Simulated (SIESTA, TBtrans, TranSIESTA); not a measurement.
# benzoquinonedithiolate between two C chains (relaxed at zero bias, lead layers held): electron transport, part 2 of 4

How does benzoquinonedithiolate between two C chains (relaxed at zero bias, lead layers held) carry current as the voltage rises? The current runs along the third cell vector; the first and last atoms are layers of the leads.

SIESTA 5.4.2, TranSIESTA 5.4.2 and TBtrans 5.4.2; PBEsol, numerical atomic orbitals (DZP), PseudoDojo norm-conserving files converted to PSML; Green functions with half-infinite leads (the session's first sound run).

So far. Step 2 (Relaxation with the leads held): The path lists 15 of the run's 16 geometries; the energy of the last one is missing from the table. From the first geometry to the last the energy changes by -2.76 eV. Step 3 (The electrode): SIESTA lists orbital radii in bohr. The longest on the lead's atoms, 5.41 bohr, is 2.86 Å, so two such orbitals overlap up to 5.73 Å; the nearest atoms of layers two apart are 8.96 Å apart.

## 4. Self-consistent junction, 0 V

This step: PBEsol, numerical atomic orbitals (DZP), PseudoDojo norm-conserving files converted to PSML; open system by non-equilibrium Green functions (TranSIESTA 5.4.2).

System of this step: benzoquinonedithiolate between two C chains as built, then relaxed. The cell holds 28 atoms: 22 C, 2 S, 2 H and 2 O. Cell: a = 11.577 Å, b = 9.000 Å, c = 28.736 Å, α = 90.0°, β = 90.0°, γ = 90.0°. Regions: left electrode layer, 6 atoms (6 C); scattering region, 16 atoms (10 C, 2 S, 2 H and 2 O); right electrode layer, 6 atoms (6 C). Vacuum lies along a and b. The structure's axis is c.

The scattering region is made self-consistent with the leads attached; the density comes from a contour in the complex plane, and the charge is free to flow in or out.

File DEV.fdf:

```
SystemLabel DEV
NumberOfAtoms 28
NumberOfSpecies 4
%block ChemicalSpeciesLabel
  1 6 C
  2 16 S
  3 1 H
  4 8 O
%endblock ChemicalSpeciesLabel
LatticeConstant 1.0 Ang
%block LatticeVectors
  11.576777 0.000000 0.000000
  0.000000 9.000000 0.000000
  0.000000 0.000000 28.736036
%endblock LatticeVectors
AtomicCoordinatesFormat Ang
%block AtomicCoordinatesAndAtomicSpecies
  5.788388 4.500000 0.640000 1
  5.788388 4.500000 1.920000 1
  5.788388 4.500000 3.200000 1
  5.788388 4.500000 4.480000 1
  5.788388 4.500000 5.760000 1
  5.788388 4.500000 7.040000 1
  5.734575 4.499999 8.413759 1
  5.692324 4.499998 9.711404 1
  4.827223 4.499996 11.182166 2
  7.822056 4.499995 12.815338 3
  5.619416 4.499996 12.852201 1
  6.879861 4.499996 13.409539 1
  3.290854 4.499996 13.409438 4
  4.453822 4.499996 13.836277 1
  7.122952 4.499996 14.899761 1
  8.285916 4.499997 15.326602 4
  4.696909 4.499996 15.326494 1
  5.957357 4.499997 15.883843 1
  3.754712 4.499996 15.920701 3
  6.749539 4.499999 17.553878 2
  5.884462 4.499999 19.024596 1
  5.842196 4.500000 20.322343 1
  5.788388 4.500000 21.696036 1
  5.788388 4.500000 22.976036 1
  5.788388 4.500000 24.256036 1
  5.788388 4.500000 25.536036 1
  5.788388 4.500000 26.816036 1
  5.788388 4.500000 28.096036 1
%endblock AtomicCoordinatesAndAtomicSpecies
XC.Functional GGA
XC.Authors PBEsol
PAO.BasisSize DZP
PAO.EnergyShift 0.01 Ry
PAO.SplitNorm 0.15
Mesh.Cutoff 300 Ry
ElectronicTemperature 300 K
Spin non-polarized
MaxSCFIterations 200
SCF.MustConverge true
SCF.DM.Tolerance 0.002
SCF.H.Tolerance 0.03 eV
TS.SCF.DM.Tolerance 0.0001
TS.SCF.H.Tolerance 2.205e-04 Ry
SCF.Mixer.Method Pulay
SCF.Mixer.Weight 0.1
SCF.Mixer.History 10
WriteMullikenPop 1
%block kgrid.MonkhorstPack
  1 0 0 0.0
  0 1 0 0.0
  0 0 6 0.0
%endblock kgrid.MonkhorstPack
%block TS.Elecs
  Left
  Right
%endblock TS.Elecs
%block TS.Elec.Left
  HS ELEC.TSHS
  DM-init bulk
  chemical-potential Left
  semi-inf-direction -A3
  electrode-position 1
  bulk true
  Eta 0.0001 eV
  Out-of-core true
  tbt.Out-of-core false
%endblock TS.Elec.Left
%block TS.Elec.Right
  HS ELEC.TSHS
  DM-init bulk
  chemical-potential Right
  semi-inf-direction +A3
  electrode-position end -1
  bulk true
  Eta 0.0001 eV
  Out-of-core true
  tbt.Out-of-core false
%endblock TS.Elec.Right
%block TS.ChemPots
  Left
  Right
%endblock TS.ChemPots
%block TS.ChemPot.Left
  mu V/2
  contour.eq
    begin
      C-Left
      T-Left
    end
%endblock TS.ChemPot.Left
%block TS.Contour.C-Left
  part circle
  from -40.0 eV + V/2 to -10 kT + V/2
  points 25
  method g-legendre
%endblock TS.Contour.C-Left
%block TS.Contour.T-Left
  part tail
  from prev to inf
  points 10
  method g-fermi
%endblock TS.Contour.T-Left
%block TS.ChemPot.Right
  mu -V/2
  contour.eq
    begin
      C-Right
      T-Right
    end
%endblock TS.ChemPot.Right
%block TS.Contour.C-Right
  part circle
  from -40.0 eV - V/2 to -10 kT - V/2
  points 25
  method g-legendre
%endblock TS.Contour.C-Right
%block TS.Contour.T-Right
  part tail
  from prev to inf
  points 10
  method g-fermi
%endblock TS.Contour.T-Right
TS.Elecs.Neglect.Principal true
TS.Contours.Eq.Pole 2.5 eV
%block TS.Contours.nEq
  neq
%endblock TS.Contours.nEq
%block TS.Contour.nEq.neq
  part line
  from -|V|/2 - 5 kT to |V|/2 + 5 kT
  delta 0.02 eV
  method mid-rule
%endblock TS.Contour.nEq.neq
SaveElectrostaticPotential true
DM.UseSaveDM true
SolutionMethod transiesta
TS.Voltage 0 eV
TS.SCF.dQ.Converge false
TS.Contours.nEq.Eta 0.005 eV
```

Launch:

```
$ OMP_NUM_THREADS=1 mpirun -n 4 siesta DEV.fdf > main.scf0.out
```

What it wrote:

```text
[set-up: chosen lines alone; mixer, timer, moment and ruler lines and repeats of a warning are left out throughout]
                           *  WELCOME TO SIESTA  *
reinit: Reading from file DEV.fdf
reinit: System Label: DEV
# WARNING: This information might be incomplete!
siesta: System type = chain
initatomlists: Number of atoms, orbitals, and projectors:     28   348   248
redata: Spin configuration                          = none
redata: Mesh Cutoff                                 =   300.0000 Ry
redata: Max. number of SCF Iter                     =      200
Total number of electrons:   114.000000
siesta: k-grid: Number of k-points = 4
ts: Voltage                                         =    0.0000 Volts
ts: Electronic temperature                          =  300.000000 K
ts: Solution method                                 =    BTD
ts:           >> Electrodes <<
ts: >> Left
ts:   Semi-infinite direction for electrode         = negative wrt. E3
ts:   Chemical shift                                =    0.000000 eV
ts:   Electronic temperature                        =  300.000000 K
ts:   Bulk H, S in electrode region                 =    T
ts: >> Right
ts:   Semi-infinite direction for electrode         = positive wrt. E3
ts:   Chemical shift                                =    0.000000 eV
ts:   Electronic temperature                        =  300.000000 K
ts:   Bulk H, S in electrode region                 =    T
ts:            >> Residual contour <<
ts:    Number of poles                              =   16
ts:          >> Equilibrium contour <<
 Left principal cell is perfect!
 Right principal cell is perfect!
Attempting to read DM, EDM from TSDE file... Failed...
Attempting to read DM from file... Failed...
transiesta: Initialization run using siesta
InitMesh: MESH = 128 x 96 x 300 = 3686400
InitMesh: Mesh cutoff (required, used) =   300.000   301.225 Ry
[...]
iscf     Eharris(eV)        E_KS(eV)     FreeEng(eV)     dDmax    Ef(eV) dHmax(eV)
   scf:    1    -5067.510915    -5071.306510    -5071.306591  1.943692 -5.754423 13.987853
   scf:    2    -5086.626764    -5081.687465    -5081.687470  0.148332 -5.996351  4.731497
   scf:    3    -5084.698860    -5083.304533    -5083.304536  0.038206 -5.830750  3.306857
   scf:    4    -5085.608037    -5084.980909    -5084.980911  0.057329 -5.325607  1.506167
   scf:    5    -5085.341985    -5085.216732    -5085.216742  0.026886 -4.982045  0.939543
   scf:    6    -5085.311197    -5085.271512    -5085.271523  0.009764 -4.902773  0.430426
   scf:    7    -5085.305149    -5085.293045    -5085.293054  0.005125 -4.860034  0.122703
   scf:    8    -5085.297462    -5085.295545    -5085.295554  0.001552 -4.849020  0.071260
   scf:    9    -5085.296844    -5085.296369    -5085.296377  0.002229 -4.851144  0.039678
   scf:   10    -5085.296778    -5085.296614    -5085.296622  0.000973 -4.856741  0.023146
SCF Convergence by DM+H criterion
max |DM_out - DM_in|         :     0.0009733310
max |H_out - H_in|      (eV) :     0.0231461974
SCF cycle converged after 10 iterations
[...]
*  WELCOME TO TRANSIESTA  *
[...]
transiesta: Initializing bulk DM in electrodes.
[...]
transiesta: Charge distribution, target =    114.00000
Total charge                  [Q]  :    113.76396
Device                        [D]  :     64.40512
Left                          [E1] :    22.36291
Left                 / device [C1] :     1.49791
Right                         [E2] :    22.36291
Right                / device [C2] :     1.49803
Other                         [O]  :      1.63709
Excess charge                [dQ]  : -2.36040E-01
ts-q:         D        E1        C1        E2        C2         dQ
ts-q:    66.329    22.363    -3.626    22.363    -3.710 -0.864E+01
[...]
iscf     Eharris(eV)        E_KS(eV)     FreeEng(eV)     dDmax    Ef(eV) dHmax(eV)
ts-scf:    1    -5484.554162    -6001.231857    -6001.231857 11.828684 -4.856741 49.512595
ts-q:    71.713    22.363     1.503    22.363     1.504  0.708E+01
ts-scf:    2    -6032.467611    -6295.908844    -6295.908844 10.174954 -4.856741 40.188108
ts-q:    67.466    22.363     1.449    22.363     1.449  0.273E+01
ts-scf:    3    -6323.275130    -6318.871283    -6318.871283  1.650793 -4.856741 21.490432
ts-q:    67.055    22.363     1.468    22.363     1.468  0.235E+01
ts-scf:    4    -6327.437056    -6323.393229    -6323.393229  0.799043 -4.856741 17.770128
ts-q:    66.308    22.363     1.541    22.363     1.539  0.175E+01
ts-scf:    5    -6324.460027    -6324.598701    -6324.598701  1.306797 -4.856741 12.040943
ts-q:    65.404    22.363     1.601    22.363     1.600  0.969E+00
ts-scf:    6    -6314.278455    -6319.748258    -6319.748258  0.862278 -4.856741  7.566523
ts-q:    64.161    22.363     1.394    22.363     1.391 -0.691E+00
[... further lines left out ...]
ts-q:    64.368    22.363     1.575    22.363     1.575 -0.119E+00
ts-scf:   22    -6304.950262    -6305.416014    -6305.416014  0.013523 -4.856741  0.345429
ts-q:    64.389    22.363     1.578    22.363     1.578 -0.913E-01
ts-scf:   23    -6306.227391    -6305.820366    -6305.820366  0.007869 -4.856741  0.179316
ts-q:    64.467    22.363     1.592    22.363     1.594  0.159E-01
ts-scf:   24    -6309.404417    -6307.622390    -6307.622390  0.053752 -4.856741  0.602658
ts-q:    64.408    22.363     1.581    22.363     1.582 -0.669E-01
ts-scf:   25    -6304.859768    -6306.256049    -6306.256049  0.037880 -4.856741  0.017169
ts-q:    64.406    22.363     1.581    22.363     1.581 -0.697E-01
ts-scf:   26    -6306.175312    -6306.215910    -6306.215910  0.002717 -4.856741  0.017912
ts-q:    64.405    22.363     1.581    22.363     1.581 -0.707E-01
ts-scf:   27    -6306.184455    -6306.200260    -6306.200260  0.000878 -4.856741  0.014670
ts-q:    64.406    22.363     1.581    22.363     1.581 -0.692E-01
ts-scf:   28    -6306.252374    -6306.226213    -6306.226213  0.001327 -4.856741  0.003050
ts-q:    64.406    22.363     1.581    22.363     1.581 -0.702E-01
ts-scf:   29    -6306.193186    -6306.209773    -6306.209773  0.000552 -4.856741  0.004466
ts-q:    64.406    22.363     1.581    22.363     1.581 -0.696E-01
ts-scf:   30    -6306.230070    -6306.219876    -6306.219876  0.000406 -4.856741  0.000859
ts-q:    64.406    22.363     1.581    22.363     1.581 -0.697E-01
ts-scf:   31    -6306.216326    -6306.218110    -6306.218110  0.000106 -4.856741  0.000488
ts-q:    64.406    22.363     1.581    22.363     1.581 -0.696E-01
ts-scf:   32    -6306.221792    -6306.219943    -6306.219943  0.000106 -4.856741  0.000494
ts-q:    64.406    22.363     1.581    22.363     1.581 -0.696E-01
ts-scf:   33    -6306.217306    -6306.218630    -6306.218630  0.000068 -4.856741  0.000157
SCF Convergence by DM+H criterion
max |DM_out - DM_in|         :     0.0000684837
max |H_out - H_in|      (eV) :     0.0001566270
     Q(TS) - Q(dev)          :    -0.0696452742
SCF cycle converged after 33 iterations
[...]
siesta: E_KS(eV) =            -5083.5430
[...]
Max    2.322345    constrained
[...]
Max    0.751862    constrained
[...]
transiesta: Charge distribution, target =    114.00000
Total charge                  [Q]  :    113.93035
Device                        [D]  :     64.40606
Left                          [E1] :    22.36291
Left                 / device [C1] :     1.58065
Right                         [E2] :    22.36291
Right                / device [C2] :     1.58073
Other                         [O]  :      1.63709
Excess charge                [dQ]  : -6.96453E-02
[...]
siesta: Final energy (eV):
siesta:  Band Struct. =   -1502.276988
siesta:       Kinetic =    3218.755422
siesta:       Hartree =    8009.590541
siesta:         Edftu =       0.000000
siesta:       Eso     =       0.000000
siesta:    Ext. field =       0.000000
siesta:         Exch. =   -1501.497388
siesta:         Corr. =    -149.148865
siesta:     Bulk bias =       0.000000
siesta:   Exch.-corr. =   -1650.646253
siesta:  Ion-electron =  -18946.573065
siesta:       Ion-ion =    4285.330348
siesta:       Ekinion =       0.000000
siesta: D3 dispersion =       0.000000
siesta:         Total =   -5083.543007
ts:         E-dN  =       0.000000
ts:     Band Stru =    -905.196103
ts:       Kinetic =    1931.310501
ts:      Ion-elec =  -18881.803767
ts:         Total =   -6306.218630
siesta:         Fermi =      -4.856741
siesta: Atomic forces (eV/Ang):
siesta:      1    0.000056    0.000000    0.008113
siesta:      2    0.000249    0.000000    0.011876
siesta:      3    0.000794    0.000000    0.003891
siesta:      4    0.002282    0.000000   -0.022877
siesta:      5    0.067405    0.000001    0.761796
siesta:      6    0.591488    0.000009    2.322345
siesta:      7   -0.717710   -0.000012    0.743964
siesta:      8   -0.001575   -0.000000    0.317438
siesta:      9   -0.012785    0.000001   -0.175862
siesta:     10   -0.001640    0.000002    0.022708
siesta:     11    0.021100    0.000003    0.080066
siesta:     12   -0.005161   -0.000006    0.016362
siesta:     13   -0.006187    0.000002   -0.008521
siesta:     14    0.008192   -0.000001   -0.019311
siesta:     15   -0.008397    0.000012    0.019404
siesta:     16    0.006348   -0.000002    0.008464
siesta:     17    0.005311    0.000003   -0.016024
siesta:     18   -0.021394   -0.000004   -0.080502
siesta:     19    0.001754    0.000000   -0.022810
siesta:     20    0.013247   -0.000001    0.175569
siesta:     21    0.000828    0.000001   -0.310476
siesta:     22    0.718195   -0.000002   -0.751862
siesta:     23   -0.591652    0.000000   -2.321435
siesta:     24   -0.067372    0.000000   -0.761396
siesta:     25   -0.002280    0.000000    0.022858
siesta:     26   -0.000794    0.000000   -0.003883
siesta:     27   -0.000249    0.000000   -0.011859
siesta:     28   -0.000056    0.000000   -0.008094
siesta: ----------------------------------------
siesta:    Tot   -0.000003    0.000005   -0.000059
[...]
WARNING: BASIS_ENTHALPY and BASIS_HARRIS_ENTHALPY files are deprecated. They will be removed in future releases.
[...]
Mulliken Atomic Populations:
Atom #   charge [q] valence [e]  Species
     1    -0.000000    4.000000  C
     2    -0.000000    4.000000  C
     3     0.000007    3.999993  C
     4    -0.000442    4.000442  C
     5    -0.024891    4.024891  C
     6     0.053546    3.946454  C
     7    -0.048735    4.048735  C
     8    -0.070742    4.070742  C
     9     0.185673    5.814327  S
    10    -0.202191    1.202191  H
    11     0.053481    3.946519  C
    12     0.208485    3.791515  C
    13     0.020592    5.979408  O
    14    -0.139958    4.139958  C
    15    -0.139959    4.139959  C
    16     0.020596    5.979404  O
    17     0.208485    3.791515  C
    18     0.053475    3.946525  C
    19    -0.202189    1.202189  H
    20     0.185697    5.814303  S
    21    -0.070742    4.070742  C
    22    -0.048719    4.048719  C
    23     0.053491    3.946509  C
    24    -0.024879    4.024879  C
    25    -0.000441    4.000441  C
    26     0.000007    3.999993  C
    27     0.000000    4.000000  C
    28     0.000000    4.000000  C
--------------------
 Total     0.069645
[...]
dhscf: Vacuum level (max, mean) =    0.234292   -0.175456 eV
[...]
Job completed
Job completed
```

Run time: 41 s. Hardware: 4 MPI ranks of Arm Neoverse V1, shared host; peak memory 1.3 GiB.

This step gave:

* orbitals: 348
* excess charge of the open region: -0.0696 e

The open region is not held to a fixed charge; it ends 0.070 electron under neutrality, which can shift levels.

## 5. Transmission at zero bias

This step: PBEsol, numerical atomic orbitals (DZP), PseudoDojo norm-conserving files converted to PSML; open system by non-equilibrium Green functions (TBtrans 5.4.2).

With the Hamiltonian fixed, the transmission follows on an energy grid along the real axis; no further self-consistency is needed.

File TBT.fdf:

```
TS.Voltage 0 eV
%block TBT.k
  1 0 0 0.0
  0 1 0 0.0
  0 0 1 0.0
%endblock TBT.k
%block TBT.Contour.line
  from -2.0125 eV to 2.0125 eV
  delta 0.025 eV
  method mid-rule
%endblock TBT.Contour.line
TBT.T.Bulk true
TBT.DOS.Gf true
TBT.T.Eig 3
TBT.Elecs.Eta 0.0001 eV
TBT.DOS.A true
TBT.Current.Orb true
%include DEV.fdf
```

Launch:

```
$ OMP_NUM_THREADS=1 mpirun -n 4 tbtrans TBT.fdf > main.tbt0.out
```

What it wrote:

```text
[set-up: chosen lines alone; mixer, timer, moment and ruler lines and repeats of a warning are left out throughout]
                           *  WELCOME TO TBtrans  *
reinit: Reading from file TBT.fdf
reinit: System Label: DEV
tbt: Number of transport k-points = 1
tbt: Electronic temperature (reference)             =  300.0000 K
tbt: No applied bias
tbt:           >> Electrodes <<
tbt: >> Left
tbt:   Chemical shift                               =    0.000000 eV
tbt:   Electronic temperature                       =  300.000000 K
tbt:   Electrode self-energy imaginary Eta          =  0.1000E-03 eV
tbt: >> Right
tbt:   Chemical shift                               =    0.000000 eV
tbt:   Electronic temperature                       =  300.000000 K
tbt:   Electrode self-energy imaginary Eta          =  0.1000E-03 eV
ts:              >> TBtrans contour <<
 Left principal cell is perfect!
 Right principal cell is perfect!
Region (16): [A]-device
  [ 7 -- 22 ]
  [ 1 -- 6 ]
  [ 23 -- 28 ]
Region (3): [TRI] device region
tbt: [memory] sum of electrode and sparse: 2.197 MB
tbt: Estimated file size of DEV.TBT.nc: 16.729 MB
[...]
Currents (ensure entire Fermi function window):
Left -> Right, V [V] / I [A]:  0.00000     V /  0.00000     A
Left -> Right, V [V] / P [W]:  0.00000     V /  0.00000     W
```

Wall time 3.3 s (4 MPI ranks); peak memory 0.18 GiB.

This step gave:

```
transmission at the Fermi level : 0.03342
open channels of the lead       : 2.000
conductance                     : 0.03754 G₀
thermopower                     : -63.95 μV/K
```

One spin. The transmission by energy, zero at the Fermi level:

```tsv
energy (eV)	transmission
-2.000	0.504
-1.800	0.410
-1.775	1.31
-1.600	1.23
-1.575	1.24
-1.400	0.781
-1.200	0.325
-1.000	0.157
-0.800	0.0841
-0.600	0.0468
-0.400	0.0264
-0.200	0.0173
0.000	0.0334
0.200	0.280
0.325	0.998
0.400	0.774
0.600	0.247
0.800	0.143
1.000	0.111
1.200	0.100
1.400	0.101
1.600	0.113
1.800	0.138
2.000	0.187
```

Mulliken DOS an atom, one spin over height of the atomic layer and energy from the Fermi level.

Ten even steps from '0' (0.01 states/eV) to '9' (0.76 states/eV), each cell a mean:
```
0100000010
0100000010
0100000010
0100000010
0100000010
0100000010
0100000010
0100000010
0110220110
0111441110
0100110010
0100000010
0100000010
0110000110
0110000110
0110000110
1110000111
1120000211
2130110312
2130330312
1131991311
1130220311
```
Columns: height of the atomic layer (Å) from 8.41 to 20.3 (not evenly spaced); rows upwards: energy from the Fermi level (eV) from -2 to 2.

One spin. The open channels of the lead stays at 2.00 for energy from -2 to 2 eV.

The density of states, device has structure finer than the step of the table below, so its rows give means over 0.1 eV, whole bins alone (the curve runs from -2 to 2 eV). Peaks (eV: height): -1.80: 15.2, 0.33: 3.67.

One spin; device region. Table of density of states, device by energy, zero at the Fermi level; means over each step:

```tsv
energy (eV)	density of states, device (states/eV)
-1.9	2.28
-1.8	9.39
-1.7	3.25
-1.6	2.82
-1.5	2.75
-1.4	2.29
-1.3	1.83
-1.2	1.51
-1.1	1.30
-1.0	1.15
-0.9	1.04
-0.8	0.952
-0.7	0.883
-0.6	0.828
-0.5	0.786
-0.4	0.757
-0.3	0.741
-0.2	0.743
-0.1	0.776
0.0	0.872
0.1	1.13
0.2	1.92
0.3	3.36
0.4	2.53
0.5	1.34
0.6	0.916
0.7	0.748
0.8	0.670
0.9	0.630
1.0	0.609
1.1	0.599
1.2	0.597
1.3	0.600
1.4	0.608
1.5	0.621
1.6	0.638
1.7	0.659
1.8	0.686
1.9	0.721
```

Eigenchannel transmission against energy, zero at the Fermi level:

```tsv
energy (eV)	channel 1	channel 2
-2.000	0.358	0.146
-1.800	0.320	0.0899
-1.600	0.980	0.249
-1.400	0.612	0.169
-1.200	0.222	0.103
-1.000	0.0991	0.0582
-0.800	0.0540	0.0301
-0.600	0.0337	0.0131
-0.400	0.0231	0.00321
-0.200	0.0171	2.3e-4
0.000	0.0201	0.0133
0.200	0.269	0.0109
0.400	0.764	0.00926
0.600	0.239	0.00812
0.800	0.136	0.00731
1.000	0.104	0.00674
1.200	0.0937	0.00634
1.400	0.0952	0.00607
1.600	0.107	0.00589
1.800	0.132	0.00580
2.000	0.182	0.00579
```

The conductance is 0.0375 G0. That is a thermal mean; T at the Fermi level itself gives 0.0334 G0. The largest eigenchannels at the Fermi level pass 0.020 and 0.013. The thermopower is negative, since T(E) rises through the Fermi level. By hand: With G0 = 2e²/h = 77.48 µS, G = 0.0375 × 77.48 µS = 2.91 µS, a resistance of 344 kΩ. Mott's formula S = −(π²k²T/3e) d ln T/dE has the factor 7.33 µV/K × eV at 300 K; T(−0.05 eV) = 0.02412 and T(+0.05 eV) = 0.05096 give a slope of 7.48 per eV and S ≈ -54.8 µV/K, against -63.9 from the full integral. The shot noise follows from the channels: F = ΣT(1 − T)/ΣT = 0.0328 / 0.0334 = 0.98.

(Part 2 of 4 ends here.)

[Logs are printed without paths, hosts, clocks, repeated set-up lines and the standing remarks that a program may print on its own settings, such as how far it seeks lower states.]

[Hosts, paths, dates, database ids (printed as entryN), source tags and the programs' standing remarks are cut or masked in the printed files.]

[The hand estimate by Mott's formula is printed only where it lies within 25 % of the full integral.]
